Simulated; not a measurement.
Computed results, one entry a study.

```
5-layer 1T-HfS2 (AA) in a perpendicular field
1.0
     3.60834    0.00000    0.00000
    -1.80417    3.12492    0.00000
     0.00000    0.00000   44.01345
S Hf
10 5
Direct
  0.66667 0.33333 0.20448
  0.33333 0.66667 0.27073
  0.66667 0.33333 0.33587
  0.33333 0.66667 0.40200
  0.66667 0.33333 0.46694
  0.33333 0.66667 0.53306
  0.66667 0.33333 0.59800
  0.33333 0.66667 0.66413
  0.66667 0.33333 0.72927
  0.33333 0.66667 0.79552
  0.00000 0.00000 0.23764
  0.00000 0.00000 0.36893
  0.00000 0.00000 0.50000
  0.00000 0.00000 0.63107
  0.00000 0.00000 0.76236
# method: plane-wave DFT, PBE-D3(BJ), built-in PAW (and 2 further levels or steps)
# program: unnamed code
# settings of one run: cutoff 420 eV, 18×18×1 k-mesh, Fermi-Dirac occupations, smearing width 0.05 eV, 5 layers, stack 5-layer 1T-HfS2 (AA), PAW set soft 2
# cost: 11 runs, 48 min in all on 4 threads of Arm Neoverse V1, shared host (the runs of this entry)
# notes: The program’s warnings: xc potential rough in thin density. Semilocal functionals give gaps that are too small, and excitons are not included. Spin-orbit coupling is left out, which matters for the bands of elements this heavy.
# gap without field: 1.01 eV
# ionisation energy, upper face: 6.25 eV
# electron affinity, upper face: 5.24 eV
# equivalent conductor thickness, atoms held: 23.8 Å
# equivalent conductor thickness, atoms relaxed: 24.4 Å
```

[Logs are printed without paths, hosts, clocks, repeated set-up lines and the standing remarks that a program may print on its own settings, such as how far it seeks lower states.]

[Hosts, paths, dates, database ids (printed as entryN), source tags and the programs' standing remarks are cut or masked in the printed files.]

[Maps of the electrostatic potential energy from the program leave out the sawtooth potential of an applied field or a dipole correction, so their vacuum need not be flat; planar profiles and work functions include it.]
